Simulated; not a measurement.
# Σ3 (112) boundary in bcc W with Ti (substitutional): structure and resistance, part 2 of 2

Wanted: what the Σ3 (112) boundary in bcc W with Ti (substitutional) costs an interconnect.

unnamed code; plane-wave DFT, PBE, PAW files; relaxation of a bicrystal slab with its lowest layers held; PAW set soft_1 (the session's first sound run).

So far. Step 2 (Relaxing the bicrystal): The largest force component on a free atom ends at 0.023 eV/Å, under the tolerance of 0.03, after 11 steps.

### Step 3. Transmission across the boundary

Bulk layers of each grain are laid under and over the relaxed boundary, and a lead is named in the middle of each, away from the free faces. The mesh across the current, 22×14, is finer than the density's, because channels open and close sharply across the zone. Energies from -0.1 to 0.1 eV in steps of 0.05 eV are too few for the program's thermal sum, so it prints no conductance; for a metal the transmission near the Fermi level serves, at a fraction of the cost.

This step: plane-wave DFT, PBE, PAW files; ballistic transport by layer matching (Landauer), zero bias; boundary relaxed in a short slab, bulk layers laid on; PAW set soft_1.

System of this step: Σ3 (112) boundary in bcc W with Ti (substitutional). The cell holds 34 atoms: 33 W and 1 Ti. Cell: a = 2.741 Å, b = 4.476 Å, c = 50.772 Å, α = 90.0°, β = 90.0°, γ = 90.0°. It derives from W. Regions: lower grain, 14 atoms (14 W); boundary, 9 atoms (8 W and 1 Ti); upper grain, 11 atoms (11 W). Vacuum lies along c.

input.yaml

```yaml
crystal:
  lattice:
    - [2.7407971979, 0.0, 0.0]
    - [0.0, 4.4757030822, 0.0]
    - [0.0, 0.0, 50.7724672428]
  atoms:
    - { symbol: W, position: [-6.0000000002, -9.0, 0.0787828565] }
    - { symbol: W, position: [-5.6666666669, -8.5, 0.1042301956] }
    - { symbol: W, position: [-5.3333333335, -8.0, 0.1296775346] }
    - { symbol: W, position: [-5.0000000002, -7.5, 0.1551248737] }
    - { symbol: W, position: [-4.6666666669, -7.0, 0.1805722128] }
    - { symbol: W, position: [-4.3333333335, -6.5, 0.2060195519] }
    - { symbol: W, position: [-4.0000000002, -6.0, 0.2314668909] }
    - { symbol: W, position: [-3.6666666668, -5.5, 0.25691423] }
    - { symbol: W, position: [-3.3333333335, -5.0, 0.2823615691] }
    - { symbol: W, position: [-3.0000000001, -4.5, 0.3078089082] }
    - { symbol: W, position: [-2.6666666668, -4.0, 0.3332562473] }
    - { symbol: W, position: [-2.3333333334, -3.5, 0.3587035863] }
    - { symbol: W, position: [-2.0000000001, -3.0, 0.3841509254] }
    - { symbol: W, position: [-1.6666666667, -2.5, 0.4095982645] }
    - { symbol: W, position: [0.6666666666, 0.0, 0.4350456036] }
    - { symbol: W, position: [1.0007115418, 0.5, 0.4602516741] }
    - { symbol: W, position: [0.3427912235, 0.0, 0.4862079421] }
    - { symbol: W, position: [0.6386580708, 0.5, 0.5123556401] }
    - { symbol: Ti, position: [0.1422981249, 0.0, 0.5385944828] }
    - { symbol: W, position: [0.8535049382, 0.5, 0.5651103051] }
    - { symbol: W, position: [0.5300226443, 0.0, 0.5903581774] }
    - { symbol: W, position: [1.1780681153, 0.5, 0.6163394763] }
    - { symbol: W, position: [0.8492898866, 0.0, 0.6412964137] }
    - { symbol: W, position: [-1.4840434468, -2.5, 0.6667437527] }
    - { symbol: W, position: [-1.8173767801, -3.0, 0.6921910918] }
    - { symbol: W, position: [-2.1507101135, -3.5, 0.7176384309] }
    - { symbol: W, position: [-2.4840434468, -4.0, 0.74308577] }
    - { symbol: W, position: [-2.8173767802, -4.5, 0.7685331091] }
    - { symbol: W, position: [-3.1507101135, -5.0, 0.7939804481] }
    - { symbol: W, position: [-3.4840434469, -5.5, 0.8194277872] }
    - { symbol: W, position: [-3.8173767802, -6.0, 0.8448751263] }
    - { symbol: W, position: [-4.1507101136, -6.5, 0.8703224654] }
    - { symbol: W, position: [-4.4840434469, -7.0, 0.8957698044] }
    - { symbol: W, position: [-4.8173767802, -7.5, 0.9212171435] }
kpoints:
  mp_grid: { grid: [9, 6, 1] }
hamiltonian:
  xc: pbe
  pseudopotentials: { kind: paw, paw: { folder: soft_1 } }
scf:
  occupations: { method: fermi_dirac, width: 0.1 }
output:
  transmission:
    leads: [[8, 9], [27, 28]]
    kmesh: [22, 14]
    e_range: [-0.1, 0.1]
    de: 0.05
  write_potential: true
  write_density: true
  volumetric_format: npy
  elf: true
```

The run is started by

```
> dft run input.yaml --threads 4 --pin off --max-ram 15360MiB --backend cpu --events-out ev --progress --plain --runs-dir out
```

Numbers of over 12 decimals in the logs are rounded to 6 here.

Output:

```text
[...]
Crystal: 34 atoms, lattice volume = 622.826 Å³
Basis set: ecut = 420 eV, 12283 PW (Γ)
Bands: 285, of which v1, the nominal top of the filled ones, is band 237 counted from 1 (236 counted from 0)
Symmetry: 2 space group operations
[...]
k-points: 20 of 54 (time reversal used)
[...]
SCF iter   1: F=—  HF=-345240.667112 eV  |F-HF|=—  |Δ(HF+E_count)|=         —  Δρ=6.32e-2  dr2=5.44e2  ethr=3.10e-3  ⟨swp⟩=7.1  Hψ=23624  notcnv=0
[...]
SCF iter  12: F=-345229.662964 eV  HF=-345229.662964 eV  |F-HF|=3.78e-9  |Δ(HF+E_count)|=   1.26e-8  Δρ=8.80e-7  dr2=1.15e-8  ethr=2.11e-11  ⟨swp⟩=16.9  Hψ=18519  notcnv=0
SCF 1 converged in 12 iterations: F = -345229.662964 eV  dr2 = 1.15e-8
[...]
transmission: 500 of 4992 steps passed
transmission: 1000 of 4992 steps passed
[...]
transmission: 4992 of 4992 steps passed
WARN: The output density's exchange-correlation potential varies sharply where the density is thin. Do not read a vacuum level from v_tot or v_xc, or from such a field of the output density. On a cell that repeats whose density bears no net charge and no dipole along the vacuum's axis use v_es (v_loc + v_h of the components); under efield.dipole_correction with no amplitude use v_es + v_field, which holds any externa [...]
SCF converged after 12 iterations
Free energy (F): -345229.662964 eV
[...]
Internal energy: -345229.097917 eV  (E = F + TS)
E sigma→0 (E₀):  -345229.380440 eV
Entropy (-TS):   -0.565047 eV (-16.619 meV/atom)
Fermi energy:    18.610081 eV
[...]
--- Band table (eV; the first three rows and the last of 20) ---
  k-point 0: bands = [... 233 lower, 17.9231, 17.9490, 18.1780, 18.2140, 18.3815, 18.4996, 18.5126, 18.6435, ... 44 higher]
  k-point 1: bands = [... 233 lower, 17.8090, 17.9686, 18.0169, 18.1269, 18.1792, 18.3563, 18.4829, 18.5530, ... 44 higher]
  k-point 2: bands = [... 233 lower, 18.4232, 18.4715, 18.5329, 18.6091, 18.6161, 18.7939, 18.8703, 19.1268, ... 44 higher]
  k-point 19: bands = [... 233 lower, 18.6595, 18.8080, 18.9084, 18.9348, 18.9538, 19.0845, 19.1414, 19.2608, ... 44 higher]
--- Transmission ---
  basis      : 107 plane waves across, 52 finite elements along
  points     : 96, standing for a mesh of 22 x 14
  energies   : 5 from -0.100000 to 0.100000 eV about the Fermi level, 0.050000 eV apart; the leads are filled to 0.000000 eV, and channels, transmission and decay are at 0.000000 eV
  crystal 0  : W2, at the sites [8, 9], period 2.5840 Å, over 19.38 Å; its Hamiltonian steps by up to 5.7 meV
    offset         : up to 0.0000 Å between an atom of the period and one for which it stands
    channels       : 1.454545e0 a spin
    conductance    : none, the energies end too early or step too widely for 300 K: set another output.transmission.e_range or a lower de, or, where they end at an eighth of basis.ecutwfc, a higher one
    slowest decay  : 0.0570 /Å at (0.2273, 0.2143)
[...]
channels       : 1.428571e0 a spin
[...]
slowest decay  : 0.0669 /Å at (0.2273, 0.2143)
  junction   : crystal 0 to crystal 1, 13.69 to 39.67 Å
    transmission   : 7.715810e-1 a spin
[...]
```

Run time: 9.1 min. Hardware: 4 threads of Arm Neoverse V1, shared host; peak memory 5.7 GiB; 34 min of CPU time.

This step gave:

| Property | Result |
| --- | --- |
| free energy | -345229.6630 eV |
| energy at zero smearing | -345229.3804 eV |
| Fermi energy | 18.61 eV |
| cell area | 12.27 Å² |
| transmission per spin nearest the Fermi level | 0.7716 |
| open channels per spin nearest the Fermi level | 1.455 |
| open channels per spin, upper lead | 1.429 |
| step of the lead's potential | 5.7 meV |
| step of the upper lead's potential | 41 meV |

Per spin. The transmission, zone mean by energy, zero at the Fermi level:

```
energy (eV)  transmission, zone mean
    -0.1000                    0.698
    -0.0500                    0.757
     0.0000                    0.772
     0.0500                    0.733
     0.1000                    0.741
```

Per spin. Open channels, zone mean against energy, zero at the Fermi level:

```
energy (eV)  lead  upper lead
    -0.1000  1.44        1.42
    -0.0500  1.42        1.42
     0.0000  1.45        1.43
     0.0500  1.48        1.48
     0.1000  1.51        1.51
```

Transmission over k1 and k2. At 0.0000 eV from the Fermi level.

Ten even steps from '0' (0.00) to '9' (1.94):
```
8934544733999337445439
9734563410060014365437
2444443532111235344444
0244420234444432024442
0013304443444344403310
3201234453535354432102
3320132442636244231023
3201234453535354432102
0013304443444344403310
0244420234444432024442
2444443532111235344444
9734563410060014365437
8934544733999337445439
6610545950999059545016
```
Columns: k1 (b1) from -0.5 to 0.455; rows upwards: k2 (b2) from -0.5 to 0.429.

Open channels over k1 and k2. At 0.0000 eV from the Fermi level.

Ten even steps from '0' (0.00) to '9' (3.00):
```
9963666663666366666369
9633666360363063666336
9333363663333366363333
3333330333333333033333
3333333633333336333333
6633663663666366366336
6663663666666666366366
6633663663666366366336
3333333633333336333333
3333330333333333033333
9333363663333366363333
9633666360363063666336
9963666663666366666369
6660666660666066666066
```
Columns: k1 (b1) from -0.5 to 0.455; rows upwards: k2 (b2) from -0.5 to 0.429.

Valence density in the ca plane at fractional y = 0.000, with atoms of W and Ti within 0.2 Å of it. It is the smooth field of the valence electrons, not physical close to the nuclei.

Ten even steps from '0' (0 e/Å³) to '9' (11 e/Å³), each cell a mean:
```
03442000122000000000000121000000000014442000
01221000344200000000000000000012100014442000
00000001344300001100000000000134410002321000
00000000244200013310000000000144420000100000
00000000011000035430000110000134410000000000
00110000000000034430001463000012100000000000
02431000000000013310002796100000000000110001
14442000000000000100001574000000000002431000
```
Columns run along c (16.0 Å, from fractional 0.37 to 0.68 of the cell), rows up along a (2.7 Å). Atoms in or near the plane, at fractional coordinates: W at (0.38, 0.00), W at (0.44, 0.67), W at (0.49, 0.34), Ti at (0.54, 0.14), W at (0.59, 0.53), W at (0.64, 0.85).

ELF in the ca plane at fractional y = 0.000, with atoms of W and Ti within 0.2 Å of it. It is the smooth field of the valence electrons, not physical close to the nuclei.

Ten even steps from '0' (0.13) to '9' (0.73), each cell a mean:
```
38578332688303433334401674024223224258158332
05885334866723533334530010142158733368367234
12432424823933335521452101451486873348983144
53334522778833379961241000242770583323541231
42322430377323493384210574022696851443334420
24762143233243384495204999302368611432333423
48885035433453158973207989504333223313652335
68148233233123115532206999305543345117996334
```
Columns run along c (16.0 Å, from fractional 0.37 to 0.68 of the cell), rows up along a (2.7 Å). Atoms in or near the plane, at fractional coordinates: W at (0.38, 0.00), W at (0.44, 0.67), W at (0.49, 0.34), Ti at (0.54, 0.14), W at (0.59, 0.53), W at (0.64, 0.85).

Electrostatic potential energy in the ca plane at fractional y = 0.000, with atoms of W and Ti within 0.2 Å of it. With pseudopotentials it is smooth inside the atoms' cores, unlike the true potential.

Values in eV, 5 rows by 16 columns, each cell a mean:
```
-17 -18   8 -22   3  17  14  19   0   7  15  -1  13 -18 -23  12
  5   5   4 -27  -5   8  -1  18  16  18   3 -26   3 -10 -16  16
 15  15  10 -21   3 -10 -23  13   5  10   0 -27   1  11   9  15
 -4  -5  17   8  15 -12 -24  10 -17  -7  10 -13  11  14  12   8
-20 -21  15   8  16   3  -8  14 -19  -9  18  13  18  -8 -13   7
```
Columns run along c (16.0 Å, from fractional 0.37 to 0.68 of the cell; values clipped at the 3rd and 97th percentile), rows up along a (2.7 Å). Atoms in or near the plane, at fractional coordinates: W at (0.38, 0.00), W at (0.44, 0.67), W at (0.49, 0.34), Ti at (0.54, 0.14), W at (0.59, 0.53), W at (0.64, 0.85).

Over the solved energies the transmission per spin lies between 0.698 and 0.772, out of 1.46 channels of the lead on average (up to 1.51). The log calls the step of a lead's potential too much.

### Step 4. Specific resistance

This step: plane-wave DFT, PBE, PAW files; ballistic transport by layer matching (Landauer), zero bias; specific resistance of the boundary; PAW set soft_1.

Numbers from this step:

```yaml
area_resistance: 1.052 fΩ m²
t_over_the_leads_mean_channel_count: 0.5081
```

Averaged over the energies near the Fermi level, 50.8 % of the channels pass, which makes 1.05 fΩ m².

By hand, with T and the leads' channels N averaged over the energies near the Fermi level: RA = A (h/2e²)(1/T − ½[1/N₁ + 1/N₂]) = 12.27×10⁻²⁰ m² × 12 906 Ω × (1/0.7400 − ½[1/1.460 + 1/1.453]) = 1.05 fΩ m².

### Step 5. Results

```
specific resistance of the boundary : 1.05 fΩ m²
share of channels that pass         : 0.508
```

In words: The boundary has a specific resistance of 1.1 fΩ m². The boundary reflects 49 % of the channels; 1.1 fΩ m² is 11×10⁻¹² Ω·cm². That equals the resistance of 19 nm of bulk W at 300 K (measured 5.44 µΩ cm, CRC Handbook of Chemistry and Physics, 84th ed., 2003, Electrical Resistivity of Pure Metals). One Ti in 12.3 Å² of boundary is a high coverage. In the relaxation the upper grain slid sideways by about 0.5 Å, so the result belongs to the position that it found, not to the starting one. Each plane of this narrow cell holds one atom, so the solute fills a whole plane. One starting structure was relaxed; another shift or atom count at the boundary may lie lower. Spin-orbit coupling is left out, which matters for W. A lead's potential steps by up to 41 meV from period to period, which the log calls too much, so longer leads could move the result.

[Logs are printed without paths, hosts, clocks, repeated set-up lines and the standing remarks that a program may print on its own settings, such as how far it seeks lower states.]

[Hosts, paths, dates, database ids (printed as entryN), source tags and the programs' standing remarks are cut or masked in the printed files.]
